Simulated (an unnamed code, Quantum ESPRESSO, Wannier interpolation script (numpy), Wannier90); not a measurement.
# Berry curvature and Hall response of free-standing triangular Os monolayer, spacing 2.904 A, part 2 of 3

Aim: the intrinsic anomalous Hall and Nernst conductivities of free-standing triangular Os monolayer, spacing 2.904 A, and how far they are converged.

Quantum ESPRESSO and Wannier90; PBE, plane waves, spinors with spin–orbit coupling; Wannier interpolation.

So far. Step 2 (The state with spin–orbit coupling): The run ends ferromagnetic, in the typed pattern.

### 7. Check of the interpolation

Level of this step: PBE plane-wave DFT on spinors with spin-orbit coupling, PseudoDojo norm-conserving fully relativistic potentials; Wannier interpolation (Wannier90).

Before any sum the model is held against the path.

The input, w.win:

```
(the same file with)
geninterp = true
```

The run is started by

```sh
> OMP_NUM_THREADS=1 postw90.x w > geninterp.out
```

The program printed:

```text
[excerpt: banners, tables of k-points and intermediate centres left out]
                                    SYSTEM
                                    ------
                              Lattice Vectors (Ang)
                    a_1     2.904000   0.000000   0.000000
                    a_2    -1.452000   2.514938   0.000000
                    a_3     0.000000   0.000000  14.000000
                   Unit Cell Volume:     102.24732  (Ang^3)
                        Reciprocal-Space Vectors (Ang^-1)
                    b_1     2.163631   1.249173  -0.000000
                    b_2     0.000000   2.498346   0.000000
                    b_3     0.000000  -0.000000   0.448799
 *----------------------------------------------------------------------------*
 |   Site       Fractional Coordinate          Cartesian Coordinate (Ang)     |
 +----------------------------------------------------------------------------+
 | os   1   0.00000   0.00000   0.50000   |    0.00000   0.00000   7.00000    |
 *----------------------------------------------------------------------------*
 *-------------------------------- POSTW90 -----------------------------------*
 |  Number of Wannier Functions               :                18             |
 |  Number of electrons per state             :                 1             |
 |  Scissor shift applied to conduction bands :             0.000             |
 |  Number of valence bands                   :       not defined             |
 |  Fermi energy (eV)                         :             0.000             |
 |  Output verbosity (1=low, 5=high)          :                 1             |
 |  Timing Level (1=low, 5=high)              :                 1             |
 |  Optimisation (0=memory, 3=speed)          :                 3             |
[... cut ...]
 *----------------------------------------------------------------------------*
 *----------------------------------------------------------------------------*
 *------------------------Generic Band Interpolation--------------------------*
 |  Compute Properties at given k-points      :                 T             |
 |  Calculate band gradients                  :                 F             |
 |  Write data into a single file             :                 T             |
 *----------------------------------------------------------------------------*
 *---------------------------------- K-MESH ----------------------------------*
 +----------------------------------------------------------------------------+
 |                    Distance to Nearest-Neighbour Shells                    |
 |                    ------------------------------------                    |
 |          Shell             Distance (Ang^-1)          Multiplicity         |
 |          -----             -----------------          ------------         |
 +----------------------------------------------------------------------------+
 | The b-vectors are chosen automatically                                     |
 | The following shells are used:                       1,  2                 |
 +----------------------------------------------------------------------------+
 |                        Shell   # Nearest-Neighbours                        |
 |                        -----   --------------------                        |
 |                          1               2                                 |
 |                          2               6                                 |
 +----------------------------------------------------------------------------+
 | Completeness relation is fully satisfied [Eq. (B1), PRB 56, 12847 (1997)]  |
 +----------------------------------------------------------------------------+
 |                  b_k Vectors (Ang^-1) and Weights (Ang^2)                  |
 |                  ----------------------------------------                  |
 |            No.         b_k(x)      b_k(y)      b_k(z)        w_b           |
 |            ---        --------------------------------     --------        |
 +----------------------------------------------------------------------------+
 |                           b_k Directions (Ang^-1)                          |
 |                           -----------------------                          |
 |            No.           x           y           z                         |
 |            ---        --------------------------------                     |
 +----------------------------------------------------------------------------+
 Reading restart information from file w.chk :
 written on   at 22:11:21 ... done
 *---------------------------------------------------------------------------*
 |                      Generic Band Interpolation routines                  |
 *---------------------------------------------------------------------------*
 |                                All done.                                  |
 *---------------------------------------------------------------------------*
 All done: postw90 exiting
```

Wannier model against the run's bands. Electronic bands along the path, in eV, zero at the Fermi level; # counts the bands kept:

| point | #5 | #6 | #7 | #8 | #9 | #10 | #11 | #12 |
| --- | --- | --- | --- | --- | --- | --- | --- | --- |
| Γ | -1.65 | -1.16 | -1.11 | -0.73 | 0.43 | 0.77 | 1.01 | 1.15 |
| halfway | -1.75 | -1.71 | -0.94 | -0.39 | 0.01 | 0.26 | 0.61 | 1.12 |
| M | -0.91 | -0.36 | 0.71 | 0.79 | 1.96 | 2.11 | 2.11 | 2.54 |
| halfway | -0.94 | -0.85 | -0.41 | -0.02 | 0.18 | 0.79 | 4.89 | 5.20 |
| K | -1.52 | -1.45 | -1.41 | -0.78 | -0.59 | 0.84 | 5.40 | 5.84 |
| halfway | -2.03 | -1.62 | -1.09 | -0.46 | 0.33 | 0.64 | 0.96 | 1.23 |
| Γ | -1.65 | -1.16 | -1.11 | -0.73 | 0.43 | 0.77 | 1.01 | 1.15 |

The same for DFT:

| point | #5 | #6 | #7 | #8 | #9 | #10 | #11 | #12 |
| --- | --- | --- | --- | --- | --- | --- | --- | --- |
| Γ | -1.65 | -1.16 | -1.11 | -0.73 | 0.43 | 0.77 | 1.01 | 1.15 |
| M | -0.90 | -0.37 | 0.70 | 0.79 | 1.91 | 2.04 | 2.11 | 2.54 |
| K | -1.55 | -1.46 | -1.43 | -0.79 | -0.60 | 0.84 | 5.25 | 5.70 |
| Γ | -1.65 | -1.16 | -1.11 | -0.73 | 0.43 | 0.77 | 1.01 | 1.15 |

Numbers from this step:

| Item | Value |
| --- | --- |
| miss along the path near the Fermi energy, r.m.s. | 0.0239 eV |
| miss along the path near the Fermi energy, largest | 0.1189 eV |

### 8. Hall conductivity by postw90

postw90 sums the same curvature point by point at zero temperature, here on a coarse mesh as a check of size and sign.

The input, w.win:

```
(the same file with)
berry = true
berry_task = ahc
berry_kmesh = 60 60 1
berry_curv_adpt_kmesh = 5
berry_curv_adpt_kmesh_thresh = 50
fermi_energy_min = -2.1351
fermi_energy_max = -0.1351
fermi_energy_step = 0.1
```

The run is started by

```sh
> OMP_NUM_THREADS=1 mpirun -n 2 postw90.x w > ahc.out
```

The program printed:

```text
[excerpt: banners, tables of k-points and intermediate centres left out]
                                    SYSTEM
                                    ------
                              Lattice Vectors (Ang)
                    a_1     2.904000   0.000000   0.000000
                    a_2    -1.452000   2.514938   0.000000
                    a_3     0.000000   0.000000  14.000000
                   Unit Cell Volume:     102.24732  (Ang^3)
                        Reciprocal-Space Vectors (Ang^-1)
                    b_1     2.163631   1.249173  -0.000000
                    b_2     0.000000   2.498346   0.000000
                    b_3     0.000000  -0.000000   0.448799
 *----------------------------------------------------------------------------*
 |   Site       Fractional Coordinate          Cartesian Coordinate (Ang)     |
 +----------------------------------------------------------------------------+
 | os   1   0.00000   0.00000   0.50000   |    0.00000   0.00000   7.00000    |
 *----------------------------------------------------------------------------*
 *-------------------------------- POSTW90 -----------------------------------*
 |  Number of Wannier Functions               :                18             |
 |  Number of electrons per state             :                 1             |
 |  Scissor shift applied to conduction bands :             0.000             |
 |  Number of valence bands                   :       not defined             |
 |  Fermi energy     :      21 steps from   -2.135 to   -0.135 eV             |
 |  Output verbosity (1=low, 5=high)          :                 1             |
 |  Timing Level (1=low, 5=high)              :                 1             |
 |  Optimisation (0=memory, 3=speed)          :                 3             |
[... cut ...]
 ==========     0.0000    -0.0000  -232.5809
 Fermi energy (ev):   -1.1351
  Points triggering refinement:    0( 0.00%)
 AHC (S/cm)       x          y          z
 ==========     0.0000    -0.0000  -256.6215
 Fermi energy (ev):   -1.0351
  Points triggering refinement:    0( 0.00%)
 AHC (S/cm)       x          y          z
 ==========     0.0000    -0.0000  -231.9260
 Fermi energy (ev):   -0.9351
  Points triggering refinement:    0( 0.00%)
 AHC (S/cm)       x          y          z
 ==========     0.0000    -0.0000  -230.1966
 Fermi energy (ev):   -0.8351
  Points triggering refinement:   60( 1.67%)
 AHC (S/cm)       x          y          z
 ==========     0.0000    -0.0000    49.1043
 Fermi energy (ev):   -0.7351
  Points triggering refinement:   72( 2.00%)
 AHC (S/cm)       x          y          z
 ==========     0.0000    -0.0000   204.4681
 Fermi energy (ev):   -0.6351
  Points triggering refinement:   31( 0.86%)
 AHC (S/cm)       x          y          z
 ==========     0.0000    -0.0000  -319.0052
 Fermi energy (ev):   -0.5351
  Points triggering refinement:   37( 1.03%)
 AHC (S/cm)       x          y          z
 ==========     0.0000    -0.0000  -494.3074
 Fermi energy (ev):   -0.4351
  Points triggering refinement:   85( 2.36%)
 AHC (S/cm)       x          y          z
 ==========     0.0000    -0.0000 -1592.1422
 Fermi energy (ev):   -0.3351
  Points triggering refinement:   31( 0.86%)
 AHC (S/cm)       x          y          z
 ==========     0.0000    -0.0000  -660.2222
 Fermi energy (ev):   -0.2351
  Points triggering refinement:   19( 0.53%)
 AHC (S/cm)       x          y          z
 ==========     0.0000     0.0000  -579.6711
 Fermi energy (ev):   -0.1351
  Points triggering refinement:    7( 0.19%)
 AHC (S/cm)       x          y          z
 ==========    -0.0000     0.0000  -302.8924
 All done: postw90 exiting
```

T = 0 K, mesh [60, 60, 1]. Anomalous Hall conductivity, xy against shift of the Fermi energy, zero at the Fermi energy typed for the model:

| shift of the Fermi energy (eV) | anomalous Hall conductivity, xy (e²/h) |
| --- | --- |
| -1.000 | -2.34 |
| -0.900 | -1.22 |
| -0.800 | -0.256 |
| -0.700 | 0.335 |
| -0.600 | -1.46 |
| -0.500 | 0.944 |
| -0.400 | 1.58 |
| -0.300 | 0.601 |
| -0.200 | -0.487 |
| -0.100 | -0.841 |
| 0.000 | -0.927 |
| 0.100 | -0.838 |
| 0.200 | -0.832 |
| 0.300 | 0.177 |
| 0.400 | 0.739 |
| 0.500 | -1.15 |
| 0.600 | -1.79 |
| 0.700 | -5.75 |
| 0.800 | -2.39 |
| 0.900 | -2.10 |
| 1.000 | -1.09 |

The scan is centred on the Fermi energy typed for the model. At zero temperature and on this coarse mesh it is a rough check: at zero shift it gives -0.927 against -0.797 from the script's dense sum, whose Fermi energy is moved by -92 meV.

[end of part 2 of 3]

[Logs and program files are shortened in this print: banners, set-up blocks, solver, clock and traceback lines can be left out without a mark of their own.]

[Logs are printed without paths, hosts, clocks, repeated set-up lines and the standing remarks that a program may print on its own settings, such as how far it seeks lower states.]

[Hosts, paths, dates, database ids (printed as entryN), source tags and the programs' standing remarks are cut or masked in the printed files.]

[Where a cell is said to come from a database of computed structures, the database is the Materials Project.]

[Lattice constants of own cells that a recipe calls measured were typed without a cited source.]

[This study's Quantum ESPRESSO runs used version 7.5.]
